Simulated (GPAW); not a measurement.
**STM contrast on black arsenene monolayer**

Wanted: filled- and empty-state images of black arsenene monolayer, with its work function.

Method: GPAW, PAW setups; layer in a repeated cell with vacuum, relaxation of atoms and in-plane cell, in the first sound run; inputs show where later runs differ, in GPAW 26.7.0.

Report form: the programs' logs are mostly left out.

## (1) The starting structure

The cell holds 4 atoms: 4 As. Cell: a = 4.750 Å, b = 3.680 Å, c = 20.480 Å, α = 90.0°, β = 90.0°, γ = 90.0°. Vacuum lies along c.

## (2) Relaxing the atoms

Forces are removed first; all later runs use this geometry.

File run.py:

```python
import json
import numpy as np
from ase import Atoms
from ase.filters import FrechetCellFilter
from ase.optimize import BFGS
from gpaw import GPAW, PW

slab = Atoms(
    ['As', 'As', 'As', 'As'],
    positions=[
        [0.42750, 0.00000, 9.00000],
        [1.94750, 1.84000, 9.10000],
        [4.32250, 0.00000, 11.48000],
        [2.80250, 1.84000, 11.38000]],
    cell=[[4.75, 0.0, 0.0], [0.0, 3.68, 0.0], [0.0, 0.0, 20.48]],
    pbc=[True, True, True])

slab.calc = GPAW(mode=PW(600), xc='PBE', kpts={'size': (6, 8, 1), 'gamma': True},
                 occupations={'name': 'fermi-dirac', 'width': 0.05}, nbands='160%',
                 convergence={'density': 1e-05}, maxiter=200,
                 symmetry={'tolerance': 1e-3}, txt='slab.txt')
result = {}
# The in-plane cell is free; stress needs a cell that repeats along all three vectors
path = []
opt = BFGS(FrechetCellFilter(slab, mask=[1, 1, 0, 0, 0, 1]), maxstep=0.2)
opt.attach(lambda: path.append((slab.get_potential_energy(), slab.positions.tolist(), slab.get_forces().tolist())))
result['relaxed'] = bool(opt.run(fmax=0.02, steps=45))
result['path'] = path
result['cell'] = slab.cell.tolist()
print('in-plane lattice', slab.cell.cellpar().round(4)[[0, 1, 5]])
energy = slab.get_potential_energy()
fermi = slab.calc.get_fermi_level()
v = slab.calc.get_electrostatic_potential().mean((0, 1)) - fermi
n = slab.calc.get_pseudo_density().mean((0, 1))
L = slab.cell[2, 2]
z = np.arange(len(v)) * L / len(v)
low, high = slab.positions[:, 2].min(), slab.positions[:, 2].max()
below, above = np.interp([low - 6.8, high + 6.8], z, v)
slopes = [np.interp(x, z, np.gradient(v, z)) for x in (low - 6.8, high + 6.8)]
eps = np.array([[slab.calc.get_eigenvalues(k, s) for k in range(len(slab.calc.get_ibz_k_points()))]
                for s in range(slab.calc.get_number_of_spins())]) - fermi
top, bottom = eps[eps < 0].max(), eps[eps > 0].min()
dipole = slab.get_dipole_moment()[2]
print(f'energy {energy:.4f} eV, Fermi level {fermi:.4f} eV, dipole {dipole:.5f} e A')
print(f'potential 6.8 A off the faces, from the Fermi level: lower {below:.4f} eV, upper {above:.4f} eV')
print(f'slope of the potential there: lower {slopes[0]:.5f}, upper {slopes[1]:.5f} eV/A')
print(f'nearest levels on the mesh: {top:.4f} and {bottom:.4f} eV')
print('magnetic moment', round(slab.get_magnetic_moment(), 3))
result.update(energy=energy, fermi=fermi, dipole=dipole, below=below, above=above, slopes=slopes, edges=[top, bottom],
              z=z.tolist(), v=v.tolist(), n=n.tolist(), positions=slab.positions.tolist(),
              forces=slab.get_forces(apply_constraint=False).tolist(), moments=slab.get_magnetic_moments().tolist())
json.dump(result, open('result.json', 'w'))
```

On the command line:

```console
$ OMP_NUM_THREADS=1 OPENBLAS_NUM_THREADS=1 python run.py
```

It took 10 min on 1 thread of Intel Xeon Platinum 8375C at 2.90GHz (Ice Lake), shared host; peak memory 0.47 GiB.

Numbers from this step:

* dipole along the normal: -9.46e-5 e·Å
* levels nearest the Fermi level on the mesh: -0.4474, 0.4065 eV from the Fermi level

The electrostatic potential energy of an electron (without an applied field's), less the Fermi level, planar mean by z:

z (Å), electrostatic potential energy of an electron (without an applied field's), less the Fermi level, planar mean (eV) and a bar from the least value:
```
      0.0        4.2 ##############################
      0.5        4.2 ##############################
      1.0        4.2 ##############################
      1.5        4.2 ##############################
      2.0        4.2 ##############################
      2.5        4.2 ##############################
      3.0        4.2 ##############################
      3.5        4.2 ##############################
      4.0        4.2 ##############################
      4.5        4.2 ##############################
      5.0        4.2 ##############################
      5.5        4.2 ##############################
      6.0        4.2 ##############################
      6.5        4.2 ##############################
      7.0        4.1 ##############################
      7.5        3.6 #############################
      8.0        1.5 ##########################
      8.5       -6.3 ################
      9.0      -18.5 
      9.5       -8.9 #############
     10.0       -0.1 ########################
     10.5       -0.2 ########################
     11.0       -9.5 ############
     11.5      -18.4 
     12.0       -5.8 #################
     12.5        1.7 ###########################
     13.0        3.6 #############################
     13.5        4.1 ##############################
     14.0        4.2 ##############################
     14.5        4.2 ##############################
     15.0        4.2 ##############################
     15.5        4.2 ##############################
     16.0        4.2 ##############################
     16.5        4.2 ##############################
     17.0        4.2 ##############################
     17.5        4.2 ##############################
     18.0        4.2 ##############################
     18.5        4.2 ##############################
     19.0        4.2 ##############################
     19.5        4.2 ##############################
     20.0        4.2 ##############################
```

The pseudo valence density, planar mean oscillates, so the rows of the table below give means over windows of 1.02 Å about each position, cut where the curve ends. Its maxima inside the range that stand out by 2 % of the span (Å: e/Å³): 8.5: 0.319, 9.6: 0.305, 10.9: 0.305, 11.9: 0.319. Its minima: 9.0: 0.165, 10.2: 0.171, 11.4: 0.165.

Table of pseudo valence density, planar mean by z; means over each step:

| z (Å) | pseudo valence density, planar mean (e/Å³) |
| --- | --- |
| 4.59 | 9.4e-6 |
| 5.61 | 1.8e-4 |
| 6.63 | 0.00342 |
| 7.65 | 0.0624 |
| 8.67 | 0.245 |
| 9.69 | 0.242 |
| 10.71 | 0.238 |
| 11.73 | 0.247 |
| 12.75 | 0.0767 |
| 13.77 | 0.00437 |
| 14.79 | 2.2e-4 |
| 15.81 | 1.2e-5 |

The relaxation lowered the energy of the cell by 0.373 eV (energies extrapolated to zero smearing; the optimiser's log prints free energies). The largest force left on a free atom is 0.013 eV/Å.

## (3) The slab's potential

With the geometry fixed, the planar mean of the potential gives the vacuum level on each side.

This step: GPAW, PAW setups; slab in vacuum (GPAW 26.7.0).

The cell differs from the one that the last finished run ended in (c 20.480 → 20.404 Å).

File run.py:

```python
import json
import numpy as np
from ase import Atoms
from ase.dft.stm import STM
from gpaw import GPAW, PW

slab = Atoms(
    ['As', 'As', 'As', 'As'],
    positions=[
        [0.33613, -0.00000, 9.00000],
        [2.03879, 1.84350, 9.00001],
        [4.41530, -0.00000, 11.40368],
        [2.71264, 1.84350, 11.40368]],
    cell=[[4.75142, 0.0, 0.0], [0.0, 3.687, 0.0], [0.0, 0.0, 20.4037]],
    pbc=[True, True, False])

slab.calc = GPAW(mode=PW(400), xc='PBE', kpts={'size': (6, 8, 1), 'gamma': True},
                 occupations={'name': 'fermi-dirac', 'width': 0.05}, nbands='160%',
                 convergence={'density': 1e-05}, maxiter=200,
                 poissonsolver={'dipolelayer': 'xy'},
                 symmetry={'tolerance': 1e-3}, txt='slab.txt')
result = {}
energy = slab.get_potential_energy()
fermi = slab.calc.get_fermi_level()
v = slab.calc.get_electrostatic_potential().mean((0, 1)) - fermi
n = slab.calc.get_pseudo_density().mean((0, 1))
L = slab.cell[2, 2]
z = np.arange(len(v)) * L / len(v)
low, high = slab.positions[:, 2].min(), slab.positions[:, 2].max()
below, above = np.interp([low - 6.8, high + 6.8], z, v)
slopes = [np.interp(x, z, np.gradient(v, z)) for x in (low - 6.8, high + 6.8)]
eps = np.array([[slab.calc.get_eigenvalues(k, s) for k in range(len(slab.calc.get_ibz_k_points()))]
                for s in range(slab.calc.get_number_of_spins())]) - fermi
top, bottom = eps[eps < 0].max(), eps[eps > 0].min()
dipole = slab.get_dipole_moment()[2]
print(f'energy {energy:.4f} eV, Fermi level {fermi:.4f} eV, dipole {dipole:.5f} e A')
print(f'potential 6.8 A off the faces, from the Fermi level: lower {below:.4f} eV, upper {above:.4f} eV')
print(f'slope of the potential there: lower {slopes[0]:.5f}, upper {slopes[1]:.5f} eV/A')
print(f'nearest levels on the mesh: {top:.4f} and {bottom:.4f} eV')
print('magnetic moment', round(slab.get_magnetic_moment(), 3))
result.update(energy=energy, fermi=fermi, dipole=dipole, below=below, above=above, slopes=slopes, edges=[top, bottom],
              z=z.tolist(), v=v.tolist(), n=n.tolist(), positions=slab.positions.tolist(),
              forces=slab.get_forces(apply_constraint=False).tolist(), moments=slab.get_magnetic_moments().tolist())

# Images need the states of the whole zone, up to time reversal
slab.calc = slab.calc.fixed_density(symmetry={'point_group': False}, txt='states.txt', nbands='220%',
                                    convergence={'bands': 'CBM+0.8'})
stm = STM(slab)
result['stm'] = []
for bias in [-0.5, 0.5]:
    height = high + 3.5
    current = stm.get_averaged_current(bias, height)
    x, y, h = stm.scan(bias, current)
    i, f = divmod(height / L * stm.ldos.shape[2], 1)
    I = abs((1 - f) * stm.ldos[:, :, int(i)] + f * stm.ldos[:, :, int(i) + 1])
    print(f'bias {bias} V: mean current at 3.5 A {current:.4e}, corrugation {np.ptp(h):.4f} A')
    result['stm'].append(dict(bias=bias, current=current, h=(h - high).tolist(), I=I.tolist()))
json.dump(result, open('result.json', 'w'))
```

Elapsed: 54 s, on 1 thread; peak memory 0.36 GiB.

This step gave:

```
dipole along the normal                    : -2.94e-4 e·Å
levels nearest the Fermi level on the mesh : -0.4475, 0.4066 eV from the Fermi level
upper work function                        : 4.236 eV
lower work function                        : 4.234 eV
corrugation -0.5                           : 0.3871 Å
corrugation 0.5                            : 0.3992 Å
upper ionisation energy                    : 4.684 eV
```

Table of electrostatic potential energy of an electron (without an applied field's), less the Fermi level, planar mean by z:

| z (Å) | electrostatic potential energy of an electron (without an applied field's), less the Fermi level, planar mean (eV) |
| --- | --- |
| 0.0 | 4.24 |
| 0.5 | 4.23 |
| 1.0 | 4.23 |
| 1.5 | 4.23 |
| 2.0 | 4.23 |
| 2.5 | 4.23 |
| 3.0 | 4.23 |
| 3.5 | 4.23 |
| 4.0 | 4.23 |
| 4.5 | 4.23 |
| 5.0 | 4.23 |
| 5.5 | 4.23 |
| 6.0 | 4.23 |
| 6.5 | 4.20 |
| 7.0 | 4.07 |
| 7.5 | 3.52 |
| 8.0 | 1.21 |
| 8.5 | -7.26 |
| 9.0 | -18.6 |
| 9.5 | -7.91 |
| 10.0 | 0.182 |
| 10.5 | -0.608 |
| 11.0 | -10.6 |
| 11.5 | -17.9 |
| 12.0 | -4.84 |
| 12.5 | 1.94 |
| 13.0 | 3.70 |
| 13.5 | 4.11 |
| 14.0 | 4.21 |
| 14.5 | 4.23 |
| 15.0 | 4.23 |
| 15.5 | 4.24 |
| 16.0 | 4.24 |
| 16.5 | 4.24 |
| 17.0 | 4.24 |
| 17.5 | 4.24 |
| 18.0 | 4.24 |
| 18.5 | 4.24 |
| 19.0 | 4.24 |
| 19.5 | 4.24 |
| 20.0 | 4.24 |

Table of pseudo valence density, planar mean by z:

| z (Å) | pseudo valence density, planar mean (e/Å³) |
| --- | --- |
| 0.00 | 1.2e-6 |
| 0.64 | -1.2e-6 |
| 1.06 | -1.2e-6 |
| 1.70 | 1.2e-6 |
| 2.13 | 1.2e-6 |
| 2.76 | -1.1e-6 |
| 3.19 | -9.1e-7 |
| 3.83 | 1.8e-6 |
| 4.46 | 4.2e-6 |
| 4.89 | 1.6e-5 |
| 5.53 | 1.1e-4 |
| 5.95 | 3.6e-4 |
| 6.59 | 0.00230 |
| 7.01 | 0.00801 |
| 7.65 | 0.0509 |
| 8.29 | 0.246 |
| 8.71 | 0.286 |
| 9.35 | 0.297 |
| 9.78 | 0.234 |
| 10.41 | 0.186 |
| 10.84 | 0.296 |
| 11.48 | 0.178 |
| 11.90 | 0.320 |
| 12.54 | 0.0909 |
| 13.18 | 0.0149 |
| 13.60 | 0.00429 |
| 14.24 | 6.7e-4 |
| 14.67 | 2.0e-4 |
| 15.30 | 3.2e-5 |
| 15.73 | 1.0e-5 |
| 16.37 | 5.9e-7 |
| 17.00 | 1.3e-6 |
| 17.43 | 1.2e-6 |
| 18.07 | -1.1e-6 |
| 18.49 | -1.2e-6 |
| 19.13 | 1.2e-6 |
| 19.55 | 1.2e-6 |
| 20.19 | -1.2e-6 |

Tip height over the top atom over a1 and a2. Sample bias -0.5 V, constant current at the mean current 3.5 Å over the top atom.

Values in Å, 12 rows by 16 columns, each cell a mean:
```
3.65 3.61 3.52 3.42 3.31 3.29 3.36 3.42 3.46 3.46 3.44 3.45 3.50 3.57 3.63 3.66
3.62 3.58 3.48 3.39 3.30 3.31 3.40 3.46 3.50 3.50 3.47 3.45 3.48 3.54 3.61 3.63
3.57 3.52 3.43 3.35 3.30 3.36 3.46 3.52 3.57 3.56 3.52 3.48 3.47 3.50 3.55 3.58
3.51 3.46 3.38 3.31 3.32 3.40 3.51 3.58 3.62 3.61 3.57 3.51 3.46 3.47 3.50 3.52
3.45 3.41 3.33 3.29 3.35 3.44 3.56 3.62 3.65 3.65 3.61 3.55 3.47 3.44 3.45 3.47
3.43 3.39 3.32 3.28 3.36 3.45 3.57 3.63 3.66 3.66 3.62 3.56 3.47 3.44 3.44 3.45
3.45 3.41 3.33 3.29 3.35 3.44 3.56 3.63 3.66 3.65 3.61 3.55 3.47 3.44 3.45 3.46
3.48 3.44 3.36 3.30 3.33 3.42 3.53 3.60 3.63 3.63 3.59 3.53 3.46 3.46 3.48 3.50
3.56 3.51 3.42 3.34 3.31 3.37 3.47 3.54 3.58 3.58 3.54 3.49 3.47 3.49 3.54 3.57
3.61 3.56 3.46 3.38 3.30 3.33 3.42 3.48 3.53 3.52 3.49 3.46 3.48 3.53 3.59 3.61
3.64 3.61 3.51 3.41 3.31 3.30 3.37 3.43 3.46 3.47 3.45 3.45 3.49 3.56 3.63 3.65
3.66 3.62 3.53 3.43 3.31 3.29 3.35 3.41 3.45 3.45 3.44 3.44 3.50 3.58 3.64 3.66
```
Columns: a1 from 0 to 0.958; rows upwards: a2 from 0 to 0.944.

Local density of states summed over the bias window over a1 and a2. Sample bias -0.5 V, constant height 3.5 Å over the top atom.

Ten even steps from '0' (0.57 × 1e-6 arbitrary) to '9' (1.49 × 1e-6 arbitrary):
```
987531000012222222346799
876421000112333322345788
765320000123444333345677
654210001234554433334566
543210001345666543333445
432100002356777654333344
321100012468888754322333
221000013578999764322222
221000013579999864322222
221000013578999764322222
321100012468888754322333
432100002356777654333344
543210001345666543333445
654210001234554433334566
765320000123444333345677
876421000112333322345788
987531000012222222346799
987531000012222222346899
```
Columns: a1 from 0 to 0.958; rows upwards: a2 from 0 to 0.944.

Tip height over the top atom over a1 and a2. Sample bias 0.5 V, constant current at the mean current 3.5 Å over the top atom.

Values in Å, 12 rows by 16 columns, each cell a mean:
```
3.50 3.44 3.35 3.29 3.25 3.26 3.33 3.40 3.48 3.55 3.61 3.63 3.65 3.64 3.62 3.58
3.49 3.43 3.34 3.28 3.25 3.27 3.34 3.41 3.49 3.56 3.61 3.64 3.65 3.64 3.61 3.57
3.48 3.41 3.33 3.27 3.25 3.28 3.36 3.43 3.51 3.57 3.62 3.64 3.65 3.64 3.60 3.56
3.46 3.40 3.32 3.27 3.26 3.29 3.37 3.44 3.52 3.58 3.62 3.64 3.65 3.63 3.60 3.55
3.45 3.39 3.30 3.26 3.26 3.30 3.38 3.45 3.53 3.59 3.63 3.64 3.64 3.63 3.59 3.53
3.45 3.38 3.30 3.26 3.26 3.30 3.39 3.45 3.54 3.59 3.63 3.65 3.65 3.63 3.58 3.53
3.45 3.38 3.30 3.26 3.26 3.30 3.39 3.45 3.54 3.59 3.63 3.65 3.64 3.63 3.59 3.53
3.46 3.39 3.31 3.26 3.26 3.30 3.38 3.44 3.53 3.58 3.63 3.64 3.64 3.63 3.59 3.54
3.47 3.41 3.32 3.27 3.25 3.28 3.36 3.43 3.51 3.57 3.62 3.64 3.65 3.63 3.60 3.55
3.49 3.42 3.34 3.28 3.25 3.27 3.35 3.42 3.50 3.56 3.61 3.64 3.65 3.64 3.61 3.57
3.50 3.43 3.35 3.29 3.25 3.27 3.33 3.40 3.48 3.55 3.61 3.63 3.65 3.64 3.62 3.58
3.50 3.44 3.35 3.29 3.25 3.26 3.33 3.40 3.48 3.54 3.61 3.63 3.65 3.64 3.62 3.58
```
Columns: a1 from 0 to 0.958; rows upwards: a2 from 0 to 0.944.

Local density of states summed over the bias window over a1 and a2. Sample bias 0.5 V, constant height 3.5 Å over the top atom.

Values in units of 1e-5 arbitrary, 12 rows by 16 columns, each cell a mean:
```
0.8 0.7 0.6 0.6 0.5 0.6 0.6 0.7 0.8 0.9 1.0 1.0 1.1 1.0 1.0 0.9
0.8 0.7 0.6 0.6 0.5 0.6 0.6 0.7 0.8 0.9 1.0 1.0 1.1 1.0 1.0 0.9
0.8 0.7 0.6 0.6 0.5 0.6 0.6 0.7 0.8 0.9 1.0 1.0 1.0 1.0 1.0 0.9
0.7 0.7 0.6 0.6 0.5 0.6 0.6 0.7 0.8 0.9 1.0 1.0 1.0 1.0 0.9 0.9
0.7 0.6 0.6 0.5 0.5 0.6 0.6 0.7 0.8 0.9 1.0 1.0 1.0 1.0 0.9 0.8
0.7 0.6 0.6 0.5 0.5 0.6 0.6 0.7 0.8 0.9 1.0 1.1 1.0 1.0 0.9 0.8
0.7 0.6 0.6 0.5 0.5 0.6 0.6 0.7 0.8 0.9 1.0 1.0 1.0 1.0 0.9 0.8
0.7 0.7 0.6 0.6 0.5 0.6 0.6 0.7 0.8 0.9 1.0 1.0 1.0 1.0 0.9 0.8
0.8 0.7 0.6 0.6 0.5 0.6 0.6 0.7 0.8 0.9 1.0 1.0 1.0 1.0 0.9 0.9
0.8 0.7 0.6 0.6 0.5 0.6 0.6 0.7 0.8 0.9 1.0 1.0 1.1 1.0 1.0 0.9
0.8 0.7 0.6 0.6 0.5 0.6 0.6 0.7 0.8 0.9 1.0 1.0 1.1 1.0 1.0 0.9
0.8 0.7 0.6 0.6 0.5 0.6 0.6 0.7 0.8 0.8 1.0 1.0 1.1 1.0 1.0 0.9
```
Columns: a1 from 0 to 0.958; rows upwards: a2 from 0 to 0.944.

The layer is gapped, so the Fermi level lies somewhere inside the gap, set by smearing and numerics, and these work functions are no property of the material; the band edges below the vacuum level are. The potential is flat to 2.4e-5 eV/Å where it is read, so the vacuum is wide enough.

## (4) A changed run

One more run, with changed settings.

Edit run.py of step 3 so:

```diff
@@ -3,4 +3,3 @@
 from ase import Atoms
-from ase.dft.stm import STM
-from gpaw import GPAW, PW
+from gpaw import GPAW
 
@@ -16,5 +15,5 @@
 
-slab.calc = GPAW(mode=PW(400), xc='PBE', kpts={'size': (6, 8, 1), 'gamma': True},
+slab.calc = GPAW(mode='fd', h=0.4, xc='PBE', kpts={'size': (6, 8, 1), 'gamma': True},
                  occupations={'name': 'fermi-dirac', 'width': 0.05}, nbands='160%',
-                 convergence={'density': 1e-05}, maxiter=200,
+                 convergence={'density': 1e-05}, maxiter=100,
                  poissonsolver={'dipolelayer': 'xy'},
@@ -43,16 +42,2 @@
               forces=slab.get_forces(apply_constraint=False).tolist(), moments=slab.get_magnetic_moments().tolist())
-
-# Images need the states of the whole zone, up to time reversal
-slab.calc = slab.calc.fixed_density(symmetry={'point_group': False}, txt='states.txt', nbands='220%',
-                                    convergence={'bands': 'CBM+0.8'})
-stm = STM(slab)
-result['stm'] = []
-for bias in [-0.5, 0.5]:
-    height = high + 3.5
-    current = stm.get_averaged_current(bias, height)
-    x, y, h = stm.scan(bias, current)
-    i, f = divmod(height / L * stm.ldos.shape[2], 1)
-    I = abs((1 - f) * stm.ldos[:, :, int(i)] + f * stm.ldos[:, :, int(i) + 1])
-    print(f'bias {bias} V: mean current at 3.5 A {current:.4e}, corrugation {np.ptp(h):.4f} A')
-    result['stm'].append(dict(bias=bias, current=current, h=(h - high).tolist(), I=I.tolist()))
 json.dump(result, open('result.json', 'w'))
```

Wall time 17 s (1 thread); peak memory 0.16 GiB.

The run finished. A setting was moved off its sound value on purpose, so it serves as a test and not as the result.

The fault put into the input: a grid far too coarse (mode = "fd" and h = 0.4).

The two runs compared:

| quantity | this run | sound run | difference |
| --- | --- | --- | --- |
| upper work function (eV) | 4.2027 | 4.2364 | -0.0337 |
| lower work function (eV) | 4.2006 | 4.2344 | -0.0337 |
| upper ionisation energy (eV) | 4.6572 | 4.6839 | -0.0268 |

One result that differs is the lower work function, 4.20 eV against 4.23 eV.

## (5) What came out

| Item | Value |
| --- | --- |
| work function, both faces (Fermi level placed in the gap by the smearing) | 4.24 eV |
| ionisation energy from the upper face (highest filled level on the mesh) | 4.68 eV |
| electron affinity from the upper face (lowest empty Kohn-Sham level on the mesh) | 3.83 eV |
| dipole along the normal | -2.9e-4 e Å |
| corrugation at -0.5 V | 0.387 Å |
| corrugation at 0.5 V | 0.399 Å |

**Reading.** The tip height varies by 0.39 to 0.40 Å over the cell, much the same at every bias tried. Negative sample bias images filled states, positive bias empty ones. The levels nearest the Fermi level on the mesh lie 0.854 eV apart, so the slab is gapped there: the smearing puts the Fermi level inside the gap, and from either face the ionisation energy is the work function plus 0.45 eV. Both are Kohn-Sham levels on the mesh, and semilocal gaps are too small, so the affinity tends to come out too large and the ionisation energy too small. The images are of Tersoff-Hamann type: an s-wave tip, no tip-sample forces, heights closer than in a microscope. Biases count from a Fermi level whose place in the gap is arbitrary, so only their reach past the band edges has a meaning. The small printed dipole stands for a step of 3.0 meV from the lower to the upper face, and the probes find 2.1 meV; values this small are near the numerical noise of both. The layer's cell and atoms come from the relaxation; spin-orbit coupling and temperature are left out.

[Logs are printed without paths, hosts, clocks, repeated set-up lines and the standing remarks that a program may print on its own settings, such as how far it seeks lower states.]

[Hosts, paths, dates, database ids (printed as entryN), source tags and the programs' standing remarks are cut or masked in the printed files.]
